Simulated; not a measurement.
# The 2H-MoSSe bilayer (2H stacking) between two gates, part 2 of 3

Aim: charge, voltage and capacitance of the 2H-MoSSe bilayer (2H stacking) in a field-effect set-up.

Plane-wave DFT, PBE-D3(BJ), built-in PAW.

So far. Step 2 (Relaxing the slab): The lattice constant a goes from 3.250 to 3.215 Å.

## Step 3: Gated layer, added electrons 0

The slab is cut off from its images along the normal. A charged sheet stands for each gate, the layer takes the opposite charge, and a barrier ahead of the sheet keeps electrons from leaking to it. The uncharged case sets the zero; a dense mesh is needed because few carriers fill a small part of the zone.

The cell differs from the one that the last finished run ended in (c 43.472 → 49.257 Å).

input.yaml reads:

```yaml
crystal:
  lattice:
    - [3.2145087501, 0.0, 0.0]
    - [-1.607254375, 2.7838462382, 0.0]
    - [0.0, 0.0, 49.257430057]
  atoms:
    - { symbol: Se, position: [0.3333333333, 0.6666666667, 0.4039999646] }
    - { symbol: Mo, position: [0.0, 0.0, 0.4387052226] }
    - { symbol: S, position: [0.3333333333, 0.6666666667, 0.4698222568] }
    - { symbol: Se, position: [0.0, 0.0, 0.5301638119] }
    - { symbol: Mo, position: [0.3333333333, 0.6666666667, 0.5648582029] }
    - { symbol: S, position: [0.0, 0.0, 0.5960000354] }
  periodic: [true, true, false]
  symmetry: { detect: true }
kpoints:
  mp_grid: { grid: [54, 54, 1] }
  band_path:
    path: [[0, 0, 0], [0.5, 0, 0], [0.33333333, 0.33333333, 0], [0, 0, 0]]
    npoints: 16
hamiltonian:
  xc: pbe
  dispersion: d3bj
scf:
  occupations: { method: fermi_dirac, width: 0.02585 }
  convergence: { dr2_threshold: 1.0e-10 }
output:
  forces: true
  eigenvalues: true
  dos: { projected: true, e_range: [-3, 3], de: 0.01 }
  write_potential: true
  write_density: true
  volumetric_format: npy
  elf: true
external_charges:
  - { charge: 0, barrier: 10, axis: 3, height: 33.857, sigma: 0.25 }
  - { charge: 0, barrier: 10, axis: 3, height: 15.4, sigma: 0.25 }
```

On the command line:

```
$ dft run input.yaml --threads 8 --pin off --max-ram 12288MiB --backend cpu --events-out ev --progress --plain --runs-dir out
```

Numbers of over 12 decimals in the logs are rounded to 6 here.

Log:

```text
[...]
Crystal: 6 atoms, lattice volume = 440.790 Å³
Basis set: ecut = 420 eV, 8769 PW (Γ), exchange–correlation on 48×48×720 points (8 copies of the dense FFT grid, shifted against one another)
Bands: 44, of which v1, the nominal top of the filled ones, is band 36 counted from 1 (35 counted from 0)
Symmetry: 6 space group operations
[...]
k-points: 271 of 2916 (time reversal used)
[...]
SCF iter   1: F=—  HF=-22661.270667 eV  |F-HF|=—  |Δ(HF+E_count)|=         —  Δρ=3.34e-3  dr2=2.36e-1  ethr=1.77e-3  ⟨swp⟩=18.6  Hψ=90478  notcnv=0  defer=31
[...]
SCF iter  16: F=-22661.264723 eV  HF=-22661.264723 eV  |F-HF|=4.04e-10  |Δ(HF+E_count)|=  3.57e-10  Δρ=4.44e-8  dr2=1.46e-11  ethr=1.00e-12  ⟨swp⟩=21.5  Hψ=93748  notcnv=0
SCF 1 converged in 16 iterations: F = -22661.264723 eV  dr2 = 1.46e-11
[...]
NSCF: frozen V_eff on 49 k-points
WARN: The output density's exchange-correlation potential varies sharply where the density is thin. Do not read a vacuum level from v_tot or v_xc, or from such a field of the output density. On a cell that repeats whose density bears no net charge and no dipole along the vacuum's axis use v_es (v_loc + v_h of the components); under efield.dipole_correction with no amplitude use v_es + v_field, which holds any externa [...]
SCF converged after 16 iterations
Free energy (F): -22661.264723 eV
[...]
Internal energy: -22661.264723 eV  (E = F + TS)
E sigma→0 (E₀):  -22661.264723 eV
Fermi energy:    -4.725179 eV
[...]
--- Forces (eV/Å), atoms and charges each counted from 1 ---
  atom   1  Se     0.00000000     0.00000000     0.00276972
  atom   2  Mo     0.00000000     0.00000000    -0.00125982
  atom   3  S      0.00000000     0.00000000    -0.00160472
  atom   4  Se    -0.00000000    -0.00000000     0.00269555
  atom   5  Mo     0.00000000    -0.00000000    -0.00055110
  atom   6  S     -0.00000000    -0.00000000    -0.00190077
  external charge   1     0.00000000     0.00000000     0.00023043
  external charge   2     0.00000000     0.00000000    -0.00037885
  max |Σ_I F_I| component, the external charges' with the atoms': 4.45e-7 eV/Å
--- Band table (eV; the first three rows and the last of 271) ---
  k-point 0: bands = [... 32 lower, -6.4383, -6.4383, -5.7591, -5.1356, -3.0768, -3.0768, -2.7187, -2.7187, ... 4 higher]
  k-point 1: bands = [... 32 lower, -6.4459, -6.4397, -5.7554, -5.1415, -3.0847, -3.0704, -2.7426, -2.7240, ... 4 higher]
  k-point 2: bands = [... 32 lower, -6.4682, -6.4435, -5.7456, -5.1594, -3.1075, -3.0523, -2.8102, -2.7387, ... 4 higher]
  k-point 270: bands = [... 32 lower, -7.9231, -7.4313, -5.9500, -5.3078, -4.2604, -3.6163, -3.2666, -2.5680, ... 4 higher]
```

Elapsed: 2.6 min, on 8 threads of Intel Xeon Platinum 8375C at 2.90GHz (Ice Lake), shared host; peak memory 3.7 GiB; 20 min of CPU time.

In the SCF lines HF is the Harris–Foulkes energy and dr2 the Hartree energy of the density residual, in eV; the loop may stop once dr2 is under the threshold and the program's other checks hold. Hψ counts applications of the Hamiltonian.

This step gave:

* gap along the path: 0.8705 eV
* smallest direct gap along the path: 1.047 eV
* gap, the smaller of path and mesh: 0.8621 eV
* potential beyond the upper barrier and gate, less the barrier, from the Fermi level: 5.428 eV

Running mean over a fixed 2.6 Å (it still follows the layers) of the planar mean; beyond a gate it holds the 10 eV model barrier. Electron's electrostatic potential energy less the Fermi level against z:

z (Å), electron's electrostatic potential energy less the Fermi level (eV) and a bar from the least value:
```
        4       14.0 ############################
        6       14.0 ############################
        8       14.0 ############################
       10       14.0 ############################
       12       14.0 ############################
       14       13.8 ############################
       16        6.7 ####################
       18        2.8 ################
       20       -5.8 #######
       22      -11.8 
       24       -1.7 ###########
       26       -3.8 #########
       28      -11.0 #
       30       -1.4 ###########
       32        5.3 ###################
       34       11.0 #########################
       36       15.4 ##############################
       38       15.4 ##############################
       40       15.4 ##############################
       42       15.4 ##############################
       44       15.4 ##############################
```

The density of states has structure finer than the step of the table below, so its rows give means over 0.1 eV, whole bins alone (the curve runs from -3 to 2.32 eV). Peaks (eV: height): -2.53: 9.71, -1.80: 9.47, -1.72: 12.0, 1.35: 9.83, 1.62: 13.0, 1.92: 12.1, 1.96: 11.0.

Table of density of states by energy, zero at the Fermi level of the run, which the smearing sets inside the gap; means over each step:

| energy (eV) | density of states (states/eV a cell) |
| --- | --- |
| -2.9 | 6.01 |
| -2.8 | 6.13 |
| -2.7 | 4.43 |
| -2.6 | 4.21 |
| -2.5 | 7.42 |
| -2.4 | 5.16 |
| -2.3 | 6.21 |
| -2.2 | 6.22 |
| -2.1 | 4.53 |
| -2.0 | 4.64 |
| -1.9 | 4.35 |
| -1.8 | 7.68 |
| -1.7 | 6.23 |
| -1.6 | 3.31 |
| -1.5 | 2.93 |
| -1.4 | 2.82 |
| -1.3 | 3.09 |
| -1.2 | 4.59 |
| -1.1 | 3.77 |
| -1.0 | 3.98 |
| -0.9 | 2.46 |
| -0.8 | 1.88 |
| -0.7 | 1.29 |
| -0.6 | 0.811 |
| -0.5 | 0.405 |
| -0.4 | 0.143 |
| -0.3 | 0 |
| -0.2 | 0 |
| -0.1 | 0 |
| 0.0 | 0 |
| 0.1 | 0 |
| 0.2 | 0 |
| 0.3 | 0 |
| 0.4 | 0.0825 |
| 0.5 | 2.02 |
| 0.6 | 2.74 |
| 0.7 | 4.17 |
| 0.8 | 3.99 |
| 0.9 | 3.43 |
| 1.0 | 3.01 |
| 1.1 | 4.86 |
| 1.2 | 6.80 |
| 1.3 | 7.79 |
| 1.4 | 6.93 |
| 1.5 | 5.13 |
| 1.6 | 7.28 |
| 1.7 | 6.05 |
| 1.8 | 6.08 |
| 1.9 | 7.88 |
| 2.0 | 8.49 |
| 2.1 | 6.08 |
| 2.2 | 3.57 |

Projected DOS per atom over height of the atomic layer and energy from the Fermi level. Layers: Se Mo S Se Mo S from below.

Ten even steps from '0' (0.00 states/eV) to '9' (3.42 states/eV), each cell a mean:
```
021142
131292
132171
152150
292140
160000
261000
130000
000000
000000
000000
000000
000020
000141
000152
020111
151221
141322
221332
321423
332211
332132
```
Columns: height of the atomic layer (Å) from 19.9 to 29.4 (not evenly spaced); rows upwards: energy from the Fermi level (eV) from -2.98 to 2.32.

The electronic bands at the labelled points (eV, zero at the Fermi level of the run, which the smearing sets inside the gap):

| point | band 33 | band 34 | band 35 | band 36 | band 37 | band 38 | band 39 | band 40 |
| --- | --- | --- | --- | --- | --- | --- | --- | --- |
| Γ | -1.71 | -1.71 | -1.03 | -0.41 | 1.65 | 1.65 | 2.01 | 2.01 |
| halfway | -2.09 | -1.95 | -1.79 | -1.26 | 0.71 | 1.16 | 1.36 | 1.82 |
| M | -1.91 | -1.88 | -1.26 | -1.22 | 0.98 | 1.36 | 1.62 | 2.04 |
| halfway | -2.83 | -2.49 | -1.46 | -0.81 | 0.85 | 1.47 | 1.68 | 1.97 |
| K | -3.20 | -2.71 | -1.22 | -0.58 | 0.46 | 1.11 | 1.46 | 2.16 |
| halfway | -2.33 | -1.82 | -1.75 | -1.17 | 0.46 | 1.06 | 1.16 | 1.65 |
| Γ | -1.71 | -1.71 | -1.03 | -0.41 | 1.65 | 1.65 | 2.01 | 2.01 |

Electrostatic potential energy in the ca plane at fractional y = 0.667, with atoms of Se and S and Mo within 0.2 Å of it. With pseudopotentials it is smooth inside the atoms' cores, unlike the true potential.

Ten even steps from '0' (-49 eV) to '9' (9 eV), each cell a mean:
```
99988888888887777765456777888876556777776667
99988888888887777764456777888876556777776667
99988888888877666666666667788877667655667777
99988888888875444567775323678887776410147788
99988888888864565467773111378888775100026788
99988888888764565467763121378888875100016788
99988888888875444467775212578887776300046788
99988888888877655666666666788877667654567777
```
Columns run along c (16.0 Å, from fractional 0.29 to 0.62 of the cell; values clipped at the 3rd and 97th percentile), rows up along a (3.2 Å). Atoms in or near the plane, at fractional coordinates: Se at (0.40, 0.33), S at (0.47, 0.33), Mo at (0.56, 0.33).

Valence density in the ca plane at fractional y = 0.667, with atoms of Se and S and Mo within 0.2 Å of it. It is the smooth field of the valence electrons, not physical close to the nuclei.

Ten steps, logarithmic in the rise over the least value, from '0' (0 e/Å³) to '9' (28 e/Å³), each cell a mean:
```
00000000000000011112221110000012221111112221
00000000000000011112221110000012221111112221
00000000000001122111211221100011121122211111
00000000000012454221112333210000111345421110
00000000000013797421123323310000012466642100
00000000000014798421123323310000012566642100
00000000000012465321112333210000112355531100
00000000000001222211212222100001111223221111
```
Columns run along c (16.0 Å, from fractional 0.29 to 0.62 of the cell), rows up along a (3.2 Å). Atoms in or near the plane, at fractional coordinates: Se at (0.40, 0.33), S at (0.47, 0.33), Mo at (0.56, 0.33).

ELF in the ca plane at fractional y = 0.667, with atoms of Se and S and Mo within 0.2 Å of it. It is the smooth field of the valence electrons, not physical close to the nuclei.

Ten even steps from '0' (0.00) to '9' (0.93), each cell a mean:
```
00000000000000000123332233123321015777753224
00000000000000000112321133112210026777753234
00000000000000023567764222357764113667642222
00000000000001257888777422588898401244325664
00000000000002479995357423673389710012247667
00000000000002479984256423662289710012247567
00000000000001368997677422687799500234335774
00000000000000124677775222368875103566532332
```
Columns run along c (16.0 Å, from fractional 0.26 to 0.58 of the cell), rows up along a (3.2 Å). Atoms in or near the plane, at fractional coordinates: Se at (0.40, 0.33), S at (0.47, 0.33), Mo at (0.56, 0.33).

The gap, the smaller of path and mesh, is 0.862 eV.

## Step 4: Gated layer, added electrons -1×10¹³ per cm²

input.yaml, the sections that differ from step 3:

```yaml
total_charge: 0.008948
kpoints:
  mp_grid: { grid: [54, 54, 1] }
output:
  forces: true
  eigenvalues: true
  write_potential: true
  write_density: true
  volumetric_format: npy
external_charges:
  - { charge: 0, barrier: 10, axis: 3, height: 33.857, sigma: 0.25 }
  - { charge: -0.004474, axis: 3, height: 35.357, sigma: 0.5 }
  - { charge: 0, barrier: 10, axis: 3, height: 15.4, sigma: 0.25 }
  - { charge: -0.004474, axis: 3, height: 13.9, sigma: 0.5 }
# crystal, hamiltonian, scf: as in step 3
```

Log:

```text
[...]
Crystal: 6 atoms, lattice volume = 440.790 Å³
Basis set: ecut = 420 eV, 8769 PW (Γ), exchange–correlation on 48×48×720 points (8 copies of the dense FFT grid, shifted against one another)
Bands: 44, of which v1, the nominal top of the filled ones, is band 36 counted from 1 (35 counted from 0)
Symmetry: 6 space group operations
[...]
k-points: 271 of 2916 (time reversal used)
[...]
SCF iter   1: F=—  HF=-22663.644533 eV  |F-HF|=—  |Δ(HF+E_count)|=         —  Δρ=4.00e-2  dr2=1.09e1  ethr=3.10e-3  ⟨swp⟩=19.7  Hψ=90869  notcnv=0
[...]
SCF iter  19: F=-22661.217088 eV  HF=-22661.217088 eV  |F-HF|=8.73e-10  |Δ(HF+E_count)|=   1.18e-9  Δρ=7.37e-8  dr2=5.68e-11  ethr=1.00e-12  ⟨swp⟩=24.9  Hψ=111211  notcnv=0
SCF 1 converged in 19 iterations: F = -22661.217088 eV  dr2 = 5.68e-11
[...]
SCF converged after 19 iterations
Free energy (F): -22661.217088 eV
[...]
Internal energy: -22661.216583 eV  (E = F + TS)
E sigma→0 (E₀):  -22661.216835 eV
Entropy (-TS):   -0.000505 eV (-0.084 meV/atom)
Fermi energy:    -5.593850 eV
[...]
--- Forces (eV/Å), atoms and charges each counted from 1 ---
  atom   1  Se     0.00000000     0.00000000    -0.00243791
  atom   2  Mo    -0.00000000     0.00000000     0.01557924
  atom   3  S      0.00000000     0.00000000    -0.00943778
  atom   4  Se    -0.00000000    -0.00000000     0.00830651
  atom   5  Mo     0.00000000    -0.00000000    -0.00311513
  atom   6  S     -0.00000000    -0.00000000    -0.00876047
  external charge   1     0.00000000     0.00000000     0.00020504
  external charge   2     0.00000000     0.00000000    -0.00020239
  external charge   3     0.00000000     0.00000000    -0.00034182
  external charge   4     0.00000000     0.00000000     0.00020239
  max |Σ_I F_I| component, the external charges' with the atoms': 2.32e-6 eV/Å
--- Band table (eV; the first three rows and the last of 271) ---
  k-point 0: bands = [... 32 lower, -6.8998, -6.8998, -6.1987, -5.5866, -3.5077, -3.5077, -3.1429, -3.1429, ... 4 higher]
  k-point 1: bands = [... 32 lower, -6.9074, -6.9006, -6.1951, -5.5926, -3.5155, -3.5013, -3.1666, -3.1481, ... 4 higher]
  k-point 2: bands = [... 32 lower, -6.9298, -6.9026, -6.1858, -5.6106, -3.5380, -3.4835, -3.2340, -3.1625, ... 4 higher]
  k-point 270: bands = [... 32 lower, -8.3631, -7.8862, -6.3775, -5.7676, -4.6887, -4.0786, -3.6975, -2.9941, ... 4 higher]
```

It took 2.5 min on 8 threads; peak memory 3.7 GiB; 19 min of CPU time.

This step gave:

```yaml
energy_at_zero_smearing: -22661.2168 eV
potential_beyond_the_upper_barrier_and_gate_less_the_barrier_from_the_fermi_level: 6.284 eV
```

Against the uncharged case this takes -0.87 V.

## Step 5: Gated layer, added electrons -2×10¹³ per cm²

Edit input.yaml of step 4 so:

```diff
@@ -14,3 +14,3 @@
   symmetry: { detect: true }
-total_charge: 0.008948
+total_charge: 0.017898
 kpoints:
@@ -31,4 +31,4 @@
   - { charge: 0, barrier: 10, axis: 3, height: 33.857, sigma: 0.25 }
-  - { charge: -0.004474, axis: 3, height: 35.357, sigma: 0.5 }
+  - { charge: -0.008949, axis: 3, height: 35.357, sigma: 0.5 }
   - { charge: 0, barrier: 10, axis: 3, height: 15.4, sigma: 0.25 }
-  - { charge: -0.004474, axis: 3, height: 13.9, sigma: 0.5 }
+  - { charge: -0.008949, axis: 3, height: 13.9, sigma: 0.5 }
```

Log:

```text
[...]
Crystal: 6 atoms, lattice volume = 440.790 Å³
Basis set: ecut = 420 eV, 8769 PW (Γ), exchange–correlation on 48×48×720 points (8 copies of the dense FFT grid, shifted against one another)
Bands: 44, of which v1, the nominal top of the filled ones, is band 36 counted from 1 (35 counted from 0)
Symmetry: 6 space group operations
[...]
k-points: 271 of 2916 (time reversal used)
[...]
--- Band table (eV; the first three rows and the last of 271) ---
  k-point 0: bands = [... 32 lower, -7.3617, -7.3617, -6.6395, -6.0383, -3.9406, -3.9406, -3.5690, -3.5690, ... 4 higher]
  k-point 1: bands = [... 32 lower, -7.3693, -7.3618, -6.6361, -6.0443, -3.9483, -3.9343, -3.5926, -3.5741, ... 4 higher]
  k-point 2: bands = [... 32 lower, -7.3917, -7.3622, -6.6273, -6.0625, -3.9706, -3.9167, -3.6598, -3.5883, ... 4 higher]
  k-point 270: bands = [... 32 lower, -8.8035, -8.3415, -6.8069, -6.2279, -5.1189, -4.5413, -4.1304, -3.4222, ... 4 higher]
[key lines of the parts left out:]
SCF converged after 19 iterations
Free energy (F): -22661.165195 eV
Fermi energy:    -6.077210 eV
```

The job ended after 2.7 min (8 threads; peak memory 3.7 GiB; 21 min of CPU time).

Against the uncharged case this takes -1.35 V.

## Step 6: Gated layer, added electrons -4×10¹³ per cm²

Edit input.yaml of step 5 so:

```diff
@@ -14,3 +14,3 @@
   symmetry: { detect: true }
-total_charge: 0.017898
+total_charge: 0.035794
 kpoints:
@@ -31,4 +31,4 @@
   - { charge: 0, barrier: 10, axis: 3, height: 33.857, sigma: 0.25 }
-  - { charge: -0.008949, axis: 3, height: 35.357, sigma: 0.5 }
+  - { charge: -0.017897, axis: 3, height: 35.357, sigma: 0.5 }
   - { charge: 0, barrier: 10, axis: 3, height: 15.4, sigma: 0.25 }
-  - { charge: -0.008949, axis: 3, height: 13.9, sigma: 0.5 }
+  - { charge: -0.017897, axis: 3, height: 13.9, sigma: 0.5 }
```

Log:

```text
[...]
Crystal: 6 atoms, lattice volume = 440.790 Å³
Basis set: ecut = 420 eV, 8769 PW (Γ), exchange–correlation on 48×48×720 points (8 copies of the dense FFT grid, shifted against one another)
Bands: 44, of which v1, the nominal top of the filled ones, is band 36 counted from 1 (35 counted from 0)
Symmetry: 6 space group operations
[...]
k-points: 271 of 2916 (time reversal used)
[...]
--- Band table (eV; the first three rows and the last of 271) ---
  k-point 0: bands = [... 32 lower, -8.2865, -8.2865, -7.5243, -6.9429, -4.8110, -4.8110, -4.4259, -4.4259, ... 4 higher]
  k-point 1: bands = [... 32 lower, -8.2941, -8.2853, -7.5212, -6.9490, -4.8187, -4.8049, -4.4493, -4.4308, ... 4 higher]
  k-point 2: bands = [... 32 lower, -8.3164, -8.2822, -7.5132, -6.9676, -4.8406, -4.7879, -4.5160, -4.4444, ... 4 higher]
  k-point 270: bands = [... 32 lower, -9.6852, -9.2531, -7.6706, -7.1494, -5.9841, -5.4676, -5.0011, -4.2831, ... 4 higher]
[key lines of the parts left out:]
SCF converged after 19 iterations
Free energy (F): -22661.049255 eV
Fermi energy:    -7.032365 eV
```

Run time: 2.8 min. Hardware: 8 threads; peak memory 3.7 GiB; 21 min of CPU time.

Against the uncharged case this takes -2.31 V.

## Step 7: Gated layer, added electrons -7×10¹³ per cm²

Edit input.yaml of step 6 so:

```diff
@@ -14,3 +14,3 @@
   symmetry: { detect: true }
-total_charge: 0.035794
+total_charge: 0.06264
 kpoints:
@@ -31,4 +31,4 @@
   - { charge: 0, barrier: 10, axis: 3, height: 33.857, sigma: 0.25 }
-  - { charge: -0.017897, axis: 3, height: 35.357, sigma: 0.5 }
+  - { charge: -0.03132, axis: 3, height: 35.357, sigma: 0.5 }
   - { charge: 0, barrier: 10, axis: 3, height: 15.4, sigma: 0.25 }
-  - { charge: -0.017897, axis: 3, height: 13.9, sigma: 0.5 }
+  - { charge: -0.03132, axis: 3, height: 13.9, sigma: 0.5 }
```

Log:

```text
[...]
Crystal: 6 atoms, lattice volume = 440.790 Å³
Basis set: ecut = 420 eV, 8769 PW (Γ), exchange–correlation on 48×48×720 points (8 copies of the dense FFT grid, shifted against one another)
Bands: 44, of which v1, the nominal top of the filled ones, is band 36 counted from 1 (35 counted from 0)
Symmetry: 6 space group operations
[...]
k-points: 271 of 2916 (time reversal used)
[...]
--- Band table (eV; the first three rows and the last of 271) ---
  k-point 0: bands = [... 32 lower, -9.6777, -9.6777, -8.8589, -8.3042, -6.1265, -6.1265, -5.7212, -5.7212, ... 4 higher]
  k-point 1: bands = [... 32 lower, -9.6853, -9.6745, -8.8562, -8.3105, -6.1340, -6.1206, -5.7442, -5.7258, ... 4 higher]
  k-point 2: bands = [... 32 lower, -9.7077, -9.6660, -8.8492, -8.3295, -6.1554, -6.1043, -5.8100, -5.7384, ... 4 higher]
  k-point 270: bands = [... 32 lower, -11.0104, -10.6246, -8.9760, -8.5361, -7.2916, -6.8610, -6.3177, -5.5841, ... 4 higher]
[key lines of the parts left out:]
SCF converged after 19 iterations
Free energy (F): -22660.845007 eV
Fermi energy:    -8.465244 eV
```

Elapsed: 2.8 min, on 8 threads; peak memory 3.7 GiB.

Against the uncharged case this takes -3.74 V.

(Part 2 of 3 ends here.)

[Logs are printed without paths, hosts, clocks, repeated set-up lines and the standing remarks that a program may print on its own settings, such as how far it seeks lower states.]

[Hosts, paths, dates, database ids (printed as entryN), source tags and the programs' standing remarks are cut or masked in the printed files.]

[Maps of the electrostatic potential energy from the program leave out the sawtooth potential of an applied field or a dipole correction, so their vacuum need not be flat; planar profiles and work functions include it.]
